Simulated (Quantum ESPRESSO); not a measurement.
# Band extrema and thermoelectric coefficients of Ga4As3P (ordered alloy, x = 0.25, cubic ordering, run in its primitive cell, cell built by hand), part 3 of 7

Aim: where do the bands of Ga4As3P (ordered alloy, x = 0.25, cubic ordering, run in its primitive cell, cell built by hand) have their extrema, how heavy are electrons and holes, and what Seebeck coefficient follows?

Quantum ESPRESSO 7.5; DFT PBEsol, scalar-relativistic, plane waves, GBRV ultrasoft pseudopotentials.

So far, gap on the ground-state mesh (eV): step 2 (a first look on a coarse mesh) 0.765; step 3 (relaxing cell and atoms, occupations fixed, SCF threshold …) 0.759. The relaxed cell has a = 5.598 Å (conventional setting).

The structure was built from a prototype and need not be the compound's stable phase.

## (4) Ground state

The self-consistent density of the unstrained cell, on which its band runs build.

File scf.in:

```
&CONTROL
  calculation = 'scf'
  prefix      = 'x'
  outdir      = './tmp'
  pseudo_dir  = './pseudo'
  tprnfor     = .true.
  tstress     = .true.
/
&SYSTEM
  ibrav       = 0
  nat         = 8
  ntyp        = 3
  ecutwfc     = 45.0
  ecutrho     = 270.0
  occupations = 'fixed'
  nbnd        = 50
/
&ELECTRONS
  conv_thr         = 1.0d-12
  mixing_beta      = 0.7
  electron_maxstep = 100
/
ATOMIC_SPECIES
 P      30.9738  P.upf
 As     74.9216  As.upf
 Ga     69.7230  Ga.upf
CELL_PARAMETERS angstrom
     5.597715451    0.000000000    0.000000000
     0.000000000    5.597715451    0.000000000
     0.000000000    0.000000000    5.597715451
ATOMIC_POSITIONS crystal
 P      0.000000000   0.000000000   0.000000000
 As     0.000000000   0.500000000   0.500000000
 As     0.500000000   0.000000000   0.500000000
 As     0.500000000   0.500000000   0.000000000
 Ga     0.245307754   0.245307754   0.245307754
 Ga     0.245307754   0.754692246   0.754692246
 Ga     0.754692246   0.245307754   0.754692246
 Ga     0.754692246   0.754692246   0.245307754
K_POINTS automatic
 4 4 4 0 0 0
```

Command:

```
$ OMP_NUM_THREADS=1 mpirun -n 4 pw.x -nk 4 -in scf.in > scf.out
```

What it wrote:

```text
[banner, memory and clock lines left out]
Program PWSCF v.7.5

     Message from routine setup:
     using ibrav=0 with symmetry is DISCOURAGED, use correct ibrav instead

     G-vector sticks info

     bravais-lattice index     =            0
     lattice parameter (alat)  =      10.5781  a.u.
     unit-cell volume          =    1183.6657 (a.u.)^3
     number of atoms/cell      =            8
     number of atomic types    =            3
     number of electrons       =        96.00
     number of Kohn-Sham states=           50
     kinetic-energy cutoff     =      45.0000  Ry
     charge density cutoff     =     270.0000  Ry
     scf convergence threshold =      1.0E-12
     mixing beta               =       0.7000
     number of iterations used =            8  plain     mixing
     Exchange-correlation= SLA  PW   PSX  PSC
                           (   1   4  10   8   0   0   0)

     celldm(1)=  10.578149  celldm(2)=   0.000000  celldm(3)=   0.000000
     celldm(4)=   0.000000  celldm(5)=   0.000000  celldm(6)=   0.000000

     crystal axes: (cart. coord. in units of alat)
               a(1) = (   1.000000   0.000000   0.000000 )
               a(2) = (   0.000000   1.000000   0.000000 )
               a(3) = (   0.000000   0.000000   1.000000 )

     reciprocal axes: (cart. coord. in units 2 pi/alat)
               b(1) = (  1.000000  0.000000  0.000000 )
               b(2) = (  0.000000  1.000000  0.000000 )
               b(3) = (  0.000000  0.000000  1.000000 )

     PseudoPot. # 1 for P  read from file:
     ./pseudo/P.upf
     Pseudo is Ultrasoft + core correction, Zval =  5.0
     Using radial grid of  903 points,  6 beta functions with:
                l(1) =   0
                l(2) =   0
                l(3) =   1
                l(4) =   1
                l(5) =   2
                l(6) =   2
     Q(r) pseudized with  8 coefficients,  rinner =    1.300   1.300   1.300
                                                       1.300   1.300

     PseudoPot. # 2 for As read from file:
     ./pseudo/As.upf
     Pseudo is Ultrasoft + core correction, Zval =  5.0
     Using radial grid of  875 points,  6 beta functions with:
                l(1) =   0
                l(2) =   0
                l(3) =   1
                l(4) =   1
                l(5) =   2
                l(6) =   2
     Q(r) pseudized with  8 coefficients,  rinner =    1.300   1.300   1.300
                                                       1.300   1.300

     PseudoPot. # 3 for Ga read from file:
     ./pseudo/Ga.upf
     Pseudo is Ultrasoft + core correction, Zval = 19.0
     Using radial grid of  871 points,  6 beta functions with:
                l(1) =   0
                l(2) =   0
                l(3) =   1
                l(4) =   1
                l(5) =   2
                l(6) =   2
     Q(r) pseudized with  8 coefficients,  rinner =    1.250   1.250   1.250
                                                       1.250   1.250

     atomic species   valence    mass     pseudopotential
     P                 5.00    30.97380     P ( 1.00)
     As                5.00    74.92160     As( 1.00)
     Ga               19.00    69.72300     Ga( 1.00)

     24 Sym. Ops. (no inversion) found

   Cartesian axes

     site n.     atom                  positions (alat units)
         1        P      tau(   1) = (   0.0000000   0.0000000   0.0000000  )
         2        As     tau(   2) = (   0.0000000   0.5000000   0.5000000  )
         3        As     tau(   3) = (   0.5000000   0.0000000   0.5000000  )
         4        As     tau(   4) = (   0.5000000   0.5000000   0.0000000  )
         5        Ga     tau(   5) = (   0.2453078   0.2453078   0.2453078  )
         6        Ga     tau(   6) = (   0.2453078   0.7546922   0.7546922  )
         7        Ga     tau(   7) = (   0.7546922   0.2453078   0.7546922  )
         8        Ga     tau(   8) = (   0.7546922   0.7546922   0.2453078  )

     number of k points=    10
                       cart. coord. in units 2pi/alat
        k(    1) = (   0.0000000   0.0000000   0.0000000), wk =   0.0312500
        k(    2) = (   0.0000000   0.0000000   0.2500000), wk =   0.1875000
        k(    3) = (   0.0000000   0.0000000  -0.5000000), wk =   0.0937500
        k(    4) = (   0.0000000   0.2500000   0.2500000), wk =   0.3750000
        k(    5) = (   0.0000000   0.2500000  -0.5000000), wk =   0.3750000
        k(    6) = (   0.0000000  -0.5000000  -0.5000000), wk =   0.0937500
        k(    7) = (   0.2500000   0.2500000   0.2500000), wk =   0.2500000
        k(    8) = (   0.2500000   0.2500000  -0.5000000), wk =   0.3750000
        k(    9) = (   0.2500000  -0.5000000  -0.5000000), wk =   0.1875000
        k(   10) = (  -0.5000000  -0.5000000  -0.5000000), wk =   0.0312500

     Dense  grid:    88663 G-vectors     FFT dimensions: (  60,  60,  60)

     Smooth grid:    48489 G-vectors     FFT dimensions: (  45,  45,  45)

     Initial potential from superposition of free atoms

     starting charge      91.9991, renormalised to      96.0000
     Starting wfcs are   64 randomized atomic wfcs

     per-process dynamical memory:    79.4 Mb

     Self-consistent Calculation

     iteration #  1     ecut=    45.00 Ry     beta= 0.70
     Davidson diagonalization with overlap
     ethr =  1.00E-02,  avg # of iterations =  3.2

     total energy              =   -1778.50949892 Ry
     estimated scf accuracy    <      26.24422883 Ry

     iteration #  2     ecut=    45.00 Ry     beta= 0.70
     Davidson diagonalization with overlap
     ethr =  1.00E-02,  avg # of iterations =  3.2

     total energy              =   -1792.78198220 Ry
     estimated scf accuracy    <      25.46341633 Ry

     iteration #  3     ecut=    45.00 Ry     beta= 0.70
     Davidson diagonalization with overlap
     ethr =  1.00E-02,  avg # of iterations =  2.5

     total energy              =   -1795.50876258 Ry
     estimated scf accuracy    <       1.67717712 Ry

     iteration #  4     ecut=    45.00 Ry     beta= 0.70
     Davidson diagonalization with overlap
     ethr =  1.75E-03,  avg # of iterations =  2.2

     total energy              =   -1795.51958363 Ry
     estimated scf accuracy    <       0.31060867 Ry

     iteration #  5     ecut=    45.00 Ry     beta= 0.70
     Davidson diagonalization with overlap
     ethr =  3.24E-04,  avg # of iterations =  2.8

     total energy              =   -1795.58689477 Ry
     estimated scf accuracy    <       0.00399985 Ry

     iteration #  6     ecut=    45.00 Ry     beta= 0.70
     Davidson diagonalization with overlap
     ethr =  4.17E-06,  avg # of iterations =  8.9

     total energy              =   -1795.59014057 Ry
     estimated scf accuracy    <       0.00105690 Ry

     iteration #  7     ecut=    45.00 Ry     beta= 0.70
     Davidson diagonalization with overlap
     ethr =  1.10E-06,  avg # of iterations =  2.4

     total energy              =   -1795.59002720 Ry
     estimated scf accuracy    <       0.00046038 Ry

     iteration #  8     ecut=    45.00 Ry     beta= 0.70
     Davidson diagonalization with overlap
     ethr =  4.80E-07,  avg # of iterations =  3.3

     total energy              =   -1795.59011513 Ry
     estimated scf accuracy    <       0.00029939 Ry

     iteration #  9     ecut=    45.00 Ry     beta= 0.70
     Davidson diagonalization with overlap
     ethr =  3.12E-07,  avg # of iterations =  2.0

     total energy              =   -1795.59014213 Ry
     estimated scf accuracy    <       0.00001896 Ry

     iteration # 10     ecut=    45.00 Ry     beta= 0.70
     Davidson diagonalization with overlap
     ethr =  1.98E-08,  avg # of iterations =  5.4

     total energy              =   -1795.59014844 Ry
     estimated scf accuracy    <       0.00000097 Ry

     iteration # 11     ecut=    45.00 Ry     beta= 0.70
     Davidson diagonalization with overlap
     ethr =  1.01E-09,  avg # of iterations =  5.1

     total energy              =   -1795.59014875 Ry
     estimated scf accuracy    <       0.00000022 Ry

     iteration # 12     ecut=    45.00 Ry     beta= 0.70
     Davidson diagonalization with overlap
     ethr =  2.34E-10,  avg # of iterations =  3.9

     total energy              =   -1795.59014884 Ry
     estimated scf accuracy    <       0.00000006 Ry

     iteration # 13     ecut=    45.00 Ry     beta= 0.70
     Davidson diagonalization with overlap
     ethr =  6.44E-11,  avg # of iterations =  2.2

     total energy              =   -1795.59014885 Ry
     estimated scf accuracy    <          2.6E-09 Ry

     iteration # 14     ecut=    45.00 Ry     beta= 0.70
     Davidson diagonalization with overlap
     ethr =  2.70E-12,  avg # of iterations =  6.9

     total energy              =   -1795.59014885 Ry
     estimated scf accuracy    <          2.4E-10 Ry

     iteration # 15     ecut=    45.00 Ry     beta= 0.70
     Davidson diagonalization with overlap
     ethr =  2.53E-13,  avg # of iterations =  4.6

     total energy              =   -1795.59014885 Ry
     estimated scf accuracy    <          1.1E-10 Ry

     iteration # 16     ecut=    45.00 Ry     beta= 0.70
     Davidson diagonalization with overlap
     ethr =  1.18E-13,  avg # of iterations =  2.7

     total energy              =   -1795.59014885 Ry
     estimated scf accuracy    <          3.9E-12 Ry

     iteration # 17     ecut=    45.00 Ry     beta= 0.70
     Davidson diagonalization with overlap
     ethr =  1.00E-13,  avg # of iterations =  2.0

     total energy              =   -1795.59014885 Ry
     estimated scf accuracy    <          4.8E-12 Ry

     iteration # 18     ecut=    45.00 Ry     beta= 0.70
     Davidson diagonalization with overlap
     ethr =  1.00E-13,  avg # of iterations =  1.0

     End of self-consistent calculation

          k = 0.0000 0.0000 0.0000 (  6031 PWs)   bands (ev):

   -86.7642 -86.7642 -86.7640 -86.7640 -86.7640 -86.7635 -86.7635 -86.7635
   -86.7548 -86.7545 -86.7545 -86.7545  -7.5005  -7.5005  -7.4930  -7.3813
    -7.3813  -7.3813  -7.3281  -7.3281  -7.3281  -7.3265  -7.3265  -7.3265
    -7.3231  -7.3231  -7.3231  -7.2951  -7.2951  -7.2794  -7.2794  -7.2794
    -5.4133  -2.8457  -2.8457  -2.5689   0.4533   0.4533   0.4533   4.5261
     4.5261   4.5261   4.6648   4.6648   4.6648   7.3237   7.3237   7.3237
     8.0824   8.5594

          k = 0.0000 0.0000 0.2500 (  6023 PWs)   bands (ev):

   -86.7640 -86.7640 -86.7640 -86.7638 -86.7638 -86.7638 -86.7635 -86.7635
   -86.7547 -86.7546 -86.7545 -86.7545  -7.4930  -7.4907  -7.4831  -7.4038
    -7.3737  -7.3737  -7.3389  -7.3354  -7.3354  -7.3347  -7.3302  -7.3302
    -7.3192  -7.3154  -7.3154  -7.2984  -7.2929  -7.2834  -7.2834  -7.2816
    -5.1612  -3.4419  -2.8108  -2.6110   0.5448   0.5448   1.4164   4.1059
     4.1059   4.1608   4.2346   4.8588   4.8588   5.4351   6.6599   6.6599
     8.6917   9.4598

          k = 0.0000 0.0000-0.5000 (  6062 PWs)   bands (ev):

   -86.7643 -86.7642 -86.7640 -86.7640 -86.7640 -86.7639 -86.7635 -86.7635
   -86.7549 -86.7548 -86.7546 -86.7546  -7.4843  -7.4823  -7.4498  -7.4469
    -7.3566  -7.3566  -7.3529  -7.3529  -7.3509  -7.3446  -7.3317  -7.3317
    -7.3094  -7.3074  -7.3074  -7.3070  -7.2894  -7.2894  -7.2886  -7.2860
[...]
9.1469   9.3427

          k = 0.0000 0.2500 0.2500 (  6016 PWs)   bands (ev):

[...]
9.1949   9.6946

          k = 0.0000 0.2500-0.5000 (  6042 PWs)   bands (ev):

[...]
10.1943  10.4929

          k = 0.0000-0.5000-0.5000 (  6088 PWs)   bands (ev):

[...]
9.8833  10.0387

          k = 0.2500 0.2500 0.2500 (  6007 PWs)   bands (ev):

[...]
8.8503   9.4238

          k = 0.2500 0.2500-0.5000 (  6022 PWs)   bands (ev):

[...]
9.5483   9.6747

          k = 0.2500-0.5000-0.5000 (  6000 PWs)   bands (ev):

[...]
-3.6930  -3.6930  -3.6851  -3.3985   0.9855   0.9855   1.0038   1.2151
     4.8063   4.9352   4.9352   5.1251   5.9818   5.9818   6.2011   6.3410
     9.3749   9.4895

          k =-0.5000-0.5000-0.5000 (  6008 PWs)   bands (ev):

   -86.7641 -86.7641 -86.7641 -86.7636 -86.7636 -86.7636 -86.7635 -86.7635
   -86.7548 -86.7545 -86.7545 -86.7545  -7.4662  -7.4662  -7.4662  -7.4616
    -7.3616  -7.3616  -7.3616  -7.3596  -7.3596  -7.3596  -7.3582  -7.3582
    -7.2916  -7.2916  -7.2910  -7.2910  -7.2910  -7.2882  -7.2882  -7.2882
    -3.6183  -3.6183  -3.6183  -3.3156   0.5487   0.5487   0.5487   0.7935
     5.9254   5.9254   5.9254   6.2584   6.2584   6.2584   6.3796   6.3796
     8.3849   8.3915

     highest occupied, lowest unoccupied level (ev):     7.3237    8.0824

!    total energy              =   -1795.59014885 Ry
     estimated scf accuracy    <          3.5E-13 Ry

     The total energy is the sum of the following terms:
     one-electron contribution =   -1617.62076900 Ry
     hartree contribution      =     840.35134265 Ry
     xc contribution           =    -291.84203438 Ry
     ewald contribution        =    -726.47868813 Ry

     convergence has been achieved in  18 iterations

     Forces acting on atoms (cartesian axes, Ry/au):

     atom    1 type  1   force =     0.00000000    0.00000000    0.00000000
     atom    2 type  2   force =     0.00000000    0.00000000    0.00000000
     atom    3 type  2   force =     0.00000000    0.00000000    0.00000000
     atom    4 type  2   force =     0.00000000    0.00000000    0.00000000
     atom    5 type  3   force =    -0.00000401   -0.00000401   -0.00000401
     atom    6 type  3   force =    -0.00000401    0.00000401    0.00000401
     atom    7 type  3   force =     0.00000401   -0.00000401    0.00000401
     atom    8 type  3   force =     0.00000401    0.00000401   -0.00000401

     Total force =     0.000014     Total SCF correction =     0.000001

     Computing stress (Cartesian axis) and pressure

          total   stress  (Ry/bohr**3)                   (kbar)     P=       -0.11
  -0.00000075   0.00000000   0.00000000           -0.11        0.00        0.00
   0.00000000  -0.00000075   0.00000000            0.00       -0.11        0.00
   0.00000000   0.00000000  -0.00000075            0.00        0.00       -0.11

     XML data file, charge density, pseudopotentials, collected wavefunctions
```

Elapsed: 88 s, on 4 MPI ranks of Arm Neoverse N1, shared host; peak memory 0.2 GiB; 5.8 min of CPU time.

At this level the gap is 0.76 eV on the k-mesh of the self-consistent run, which can miss the band edges.

(Part 3 of 7 ends here.)

[Launcher and loader lines and one remark on files are left out of these logs.]

[Logs are printed without paths, hosts, clocks, repeated set-up lines and the standing remarks that a program may print on its own settings, such as how far it seeks lower states.]

[Hosts, paths, dates, database ids (printed as entryN), source tags and the programs' standing remarks are cut or masked in the printed files.]
